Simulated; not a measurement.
# Si7H4C7 (hydrogen-terminated (110) film, 7 layers): band edges against the vacuum level

Wanted: ionisation potential and electron affinity of Si7H4C7 (hydrogen-terminated (110) film, 7 layers) from density functionals and G0W0.

Program: an electronic-structure code. Level of theory: density functionals and G0W0, plane waves, PAW, Coulomb interaction cut off across the vacuum. Results are calculated unless marked as measured.

Report form: the programs' logs are mostly left out.

## Step 1: Starting point

The cell holds 18 atoms: 7 Si, 7 C and 4 H. Its edges and angles: a = 3.083 Å, b = 4.360 Å, c = 46.400 Å, α = 90.0°, β = 90.0°, γ = 90.0°. It derives from SiC. Vacuum lies along c.

The structure was relaxed with LDA (ions only). The runs that relaxed it are not among those shown. The Coulomb interaction is cut off across the vacuum.

## Step 2: LDA, 6×4×1 mesh

Levels along a band path, at the cheap level, show where the edges lie and whether the meshes to come will hold them.

This step: DFT, LDA, plane waves, PAW; PAW set soft_1.

Contents of input.yaml:

```yaml
crystal:
  lattice:
    - [3.082985566, 0.0, 0.0]
    - [0.0, 4.36, 0.0]
    - [0.0, 0.0, 46.4]
  atoms:
    - { symbol: Si, position: [1.0, 0.0035293473, 0.4016300998] }
    - { symbol: C, position: [1.0, 0.7496128817, 0.4341628945] }
    - { symbol: Si, position: [0.5, 0.5020088762, 0.4342194752] }
    - { symbol: C, position: [0.5, 0.2437109954, 0.4020203455] }
    - { symbol: Si, position: [0.0, 0.0013124011, 0.4670860702] }
    - { symbol: C, position: [1.0, 0.7500133688, 0.5] }
    - { symbol: Si, position: [0.5, 0.50094955, 0.5] }
    - { symbol: C, position: [0.5, 0.2501481769, 0.4670861775] }
    - { symbol: Si, position: [1.0, 0.0013124011, 0.5329139298] }
    - { symbol: C, position: [1.0, 0.7496128817, 0.5658371055] }
    - { symbol: Si, position: [0.5, 0.5020088762, 0.5657805248] }
    - { symbol: C, position: [0.5, 0.2501481769, 0.5329138225] }
    - { symbol: Si, position: [1.0, 0.0035293473, 0.5983699002] }
    - { symbol: C, position: [0.5, 0.2437109954, 0.5979796545] }
    - { symbol: H, position: [1.0, 0.8082148057, 0.3748208062] }
    - { symbol: H, position: [0.5, 0.3880131414, 0.3823606718] }
    - { symbol: H, position: [1.0, 0.8082148057, 0.6251791938] }
    - { symbol: H, position: [0.5, 0.3880131414, 0.6176393282] }
  periodic: [true, true, false]
kpoints:
  mp_grid: { grid: [6, 4, 1] }
  band_path:
    path: [[0, 0, 0], [0.5, 0, 0], [0.5, 0.5, 0], [0, 0.5, 0], [0, 0, 0]]
    npoints: 10
hamiltonian:
  xc: lda
  pseudopotentials: { kind: paw, paw: { folder: soft_1 }, xc_functional: pbe }
scf:
  occupations: { method: fermi_dirac, width: 0.02 }
  n_extra_bands: 10
output:
  eigenvalues: true
  write_density: true
  write_potential: true
  elf: true
  volumetric_format: npy
```

The run is started by

```console
> dft run input.yaml --threads 3 --pin off --max-ram 92160MiB --backend cuda --events-out ev --progress --plain --runs-dir out --devices 1 --max-vram 13GiB
```

Run time: 18 s. Hardware: 1 × NVIDIA H100 80GB HBM3 (shared by 6 runs) with 3 threads of AMD EPYC 7R13 (Zen 3), shared host; peak memory 1.1 GiB.

Numbers from this step:

| Property | Result |
| --- | --- |
| filled bands | 30 |
| gap | 1.767 eV |
| valence top at | Γ |
| conduction bottom at | X |
| least direct gap | 1.880 eV |
| cell height | 46.4 Å |
| thickness between outer atoms | 11.62 Å |
| ionisation potential (top face) | 5.304 eV |
| electron affinity (top face) | 3.537 eV |

The gap is indirect, with the least direct gap 0.11 eV higher.

The planar mean of the electrostatic potential energy oscillates, so the rows of the table below give means over windows of 1.45 Å about each position, cut where the curve ends. Its maxima inside the range that stand out by 2 % of the span (Å: eV): -3.8: -8.56, -2.3: -8.35, -0.7: -8.35, 0.7: -8.35, 2.3: -8.35, 3.8: -8.56. Its minima: -4.5: -14.2, -3.0: -14.5, -1.6: -14.4, 0.0: -14.5, 1.6: -14.4, 3.0: -14.5, 4.5: -14.2.

Table of planar mean of the electrostatic potential energy by height above the sheet's middle; means over each step:

height above the sheet's middle (Å), planar mean of the electrostatic potential energy (eV) and a bar from the least value:
```
    -9.14        0.0 ##############################
    -7.69        0.0 ##############################
    -6.24       -1.8 #########################
    -4.79      -10.9 ###
    -3.34      -12.0 
    -1.89      -11.8 
    -0.44      -11.8 
     1.01      -11.7 #
     2.46      -11.7 #
     3.91      -11.8 
     5.36       -7.1 ############
     6.81       -0.4 #############################
     8.26        0.0 ##############################
     9.71        0.0 ##############################
```

## Step 3: HSE06, 6×4×1 mesh

The screened hybrid is the usual rung above semilocal functionals: a quarter of exact exchange, cut off beyond a few ångström.

This step: DFT, HSE06, plane waves, PAW; PAW set soft_1.

Changes to input.yaml since step 2:

```diff
@@ -28,9 +28,9 @@
   band_path:
-    path: [[0, 0, 0], [0.5, 0, 0], [0.5, 0.5, 0], [0, 0.5, 0], [0, 0, 0]]
-    npoints: 10
+    path: [[0.0, 0.0, 0.0], [0.5, 0.0, 0.0], [0.5, 0.5, 0.0], [0.0, 0.5, 0.0]]
+    npoints: 1
 hamiltonian:
-  xc: lda
-  pseudopotentials: { kind: paw, paw: { folder: soft_1 }, xc_functional: pbe }
+  xc: hse06
+  pseudopotentials: { kind: paw, paw: { folder: soft_1 } }
 scf:
-  occupations: { method: fermi_dirac, width: 0.02 }
+  occupations: { method: fixed }
   n_extra_bands: 10
@@ -38,5 +38 @@
   eigenvalues: true
-  write_density: true
-  write_potential: true
-  elf: true
-  volumetric_format: npy
```

Elapsed: 60 s, on 1 × NVIDIA H100 80GB HBM3 (shared by 6 runs) with 3 threads; peak memory 2 GiB.

This step gave:

| Item | Value |
| --- | --- |
| gap | 2.742 eV |
| valence top at | Γ |
| conduction bottom at | X |
| least direct gap | 2.849 eV |
| cell height | 46.4 Å |
| thickness between outer atoms | 11.62 Å |
| ionisation potential (top face) | 5.746 eV |
| electron affinity (top face) | 3.004 eV |
| exact-exchange fraction | 0.25 |

The gap stands +0.97 eV against LDA.

## Step 4: G0W0@LDA, 401 bands, 6×4×1 mesh

Now the one-shot GW correction: screening in the RPA, then the self-energy of the levels asked for. This step takes PAW set soft_1 files.

This step: G0W0 on LDA, plane waves, PAW; PAW set soft_1.

Changes to input.yaml since step 3:

```diff
@@ -27,12 +27,12 @@
   mp_grid: { grid: [6, 4, 1] }
-  band_path:
-    path: [[0.0, 0.0, 0.0], [0.5, 0.0, 0.0], [0.5, 0.5, 0.0], [0.0, 0.5, 0.0]]
-    npoints: 1
 hamiltonian:
-  xc: hse06
-  pseudopotentials: { kind: paw, paw: { folder: soft_1 } }
+  xc: lda
+  pseudopotentials: { kind: paw, paw: { folder: soft_1 }, xc_functional: pbe }
 scf:
   occupations: { method: fixed }
-  n_extra_bands: 10
-output:
-  eigenvalues: true
+gw:
+  n_empty_bands: 371
+  ecut_chi: 41
+  qp_bands: [v4, c4]
+  qp_kpoints: band_edges
+  screening: { model: contour_deformation }
```

Run time: 40 s. Hardware: 1 × NVIDIA H100 80GB HBM3 (shared by 6 runs) with 3 threads; peak memory 2.5 GiB; 57 s of CPU time.

This step gave:

```yaml
bands_summed: 401
plane_waves_in_the_screening_matrix: 379
g0w0_gap_on_the_mesh: 2.653 eV
k_of_the_valence_top: 0, 0, 0
k_of_the_conduction_bottom: -0.5, 0, 0
starting_gap_on_the_mesh: 1.767 eV
least_direct_g0w0_gap_on_the_computed_points: 2.765 eV
```

The gap on the mesh goes from 1.77 eV to 2.65 eV, a correction of +0.89 eV. Between the two edge states, bare exchange in place of the xc potential would open the gap by 6.90 eV, and correlation takes back 6.02 eV.

## Step 5: G0W0@LDA, 949 bands, 6×4×1 mesh

Another rung: the empty bands reach about as high as the screening cutoff, so the two stay in balance.

Changes to input.yaml since step 4:

```diff
@@ -32,5 +32,6 @@
   occupations: { method: fixed }
+  convergence: { dr2_threshold: 1.0e-10 }
 gw:
-  n_empty_bands: 371
-  ecut_chi: 41
+  n_empty_bands: 919
+  ecut_chi: 75.0
   qp_bands: [v4, c4]
```

Elapsed: 82 s, on 1 × NVIDIA H100 80GB HBM3 (shared by 6 runs) with 3 threads; peak memory 4.9 GiB; 2 min of CPU time.

Numbers from this step:

```
bands summed                                 : 949
plane waves in the screening matrix          : 919
G0W0 gap on the mesh                         : 2.888 eV
k of the valence top                         : 0, 0, 0
k of the conduction bottom                   : -0.5, 0, 0
starting gap on the mesh                     : 1.767 eV
least direct G0W0 gap on the computed points : 2.994 eV
```

Against the run with 6×4×1 mesh, 371 empty bands, screening to 41 eV, PAW set soft_1 files, the gap moves by +0.24 eV.

## Step 6: Edges on one scale

Energies in eV below the vacuum level of the top face. Times are wall times on 1 × NVIDIA H100 80GB HBM3 (shared by 6 runs) with 3 threads of AMD EPYC 7R13 (Zen 3), shared host, good to a factor of about two.

| level | mesh | ionisation potential | electron affinity | difference | time |
| --- | --- | --- | --- | --- | --- |
| LDA | 6×4×1 | 5.30 | 3.54 | 1.77 | 18 s |
| HSE06 | 6×4×1 | 5.75 | 3.00 | 2.74 | 60 s |
| G0W0@LDA, 401 bands | 6×4×1 | 5.16 | 2.51 | 2.65 | 40 s |
| G0W0@LDA, 949 bands | 6×4×1 | 5.60 | 2.71 | 2.89 | 82 s |

## Step 7: Results

| Item | Value |
| --- | --- |
| LDA | IP 5.30 eV, EA 3.54 eV |
| HSE06 | IP 5.75 eV, EA 3.00 eV |
| G0W0@LDA, 949 bands (short of the band limit) | IP 5.60 eV, EA 2.71 eV |
| estimated G0W0 limit | IP 5.91 eV, EA 2.85 eV |
| known limits | not at the basis limit; coarse mesh for a sheet |

In words: From 401 to 949 bands the ionisation potential grows by +0.43 eV while the gap changes by +0.24 eV. A line in one over the bands estimates limits of 5.91 eV and 2.85 eV. Against LDA, G0W0 at that limit moves the valence edge by −0.61 eV and the conduction edge by +0.68 eV. Absolute G0W0 levels, the valence edge above all, usually converge more slowly with bands than the gap, and all values hold for this one mesh. In a film the band edges may be surface states, so its gap need not approach the bulk's. At these cutoffs the gaps of films stand short of the band limit, often by tenths of an eV, while the trend with thickness is less touched. The mesh in the plane is coarse for a sheet; gap and any exciton binding can still move on denser ones.

[Paths, hosts, dates, memory and timing lines, banners, echoed tables and standing remarks are left out of the program output.]

[Logs are printed without paths, hosts, clocks, repeated set-up lines and the standing remarks that a program may print on its own settings, such as how far it seeks lower states.]

[Runs of the session that timed out or met a known fault of the program may be left out.]

[Cells called generated may have been cut or substituted from an entry of the Crystallography Open Database or the Materials Project.]

[Hosts, paths, dates, database ids (printed as entryN), source tags and the programs' standing remarks are cut or masked in the printed files.]
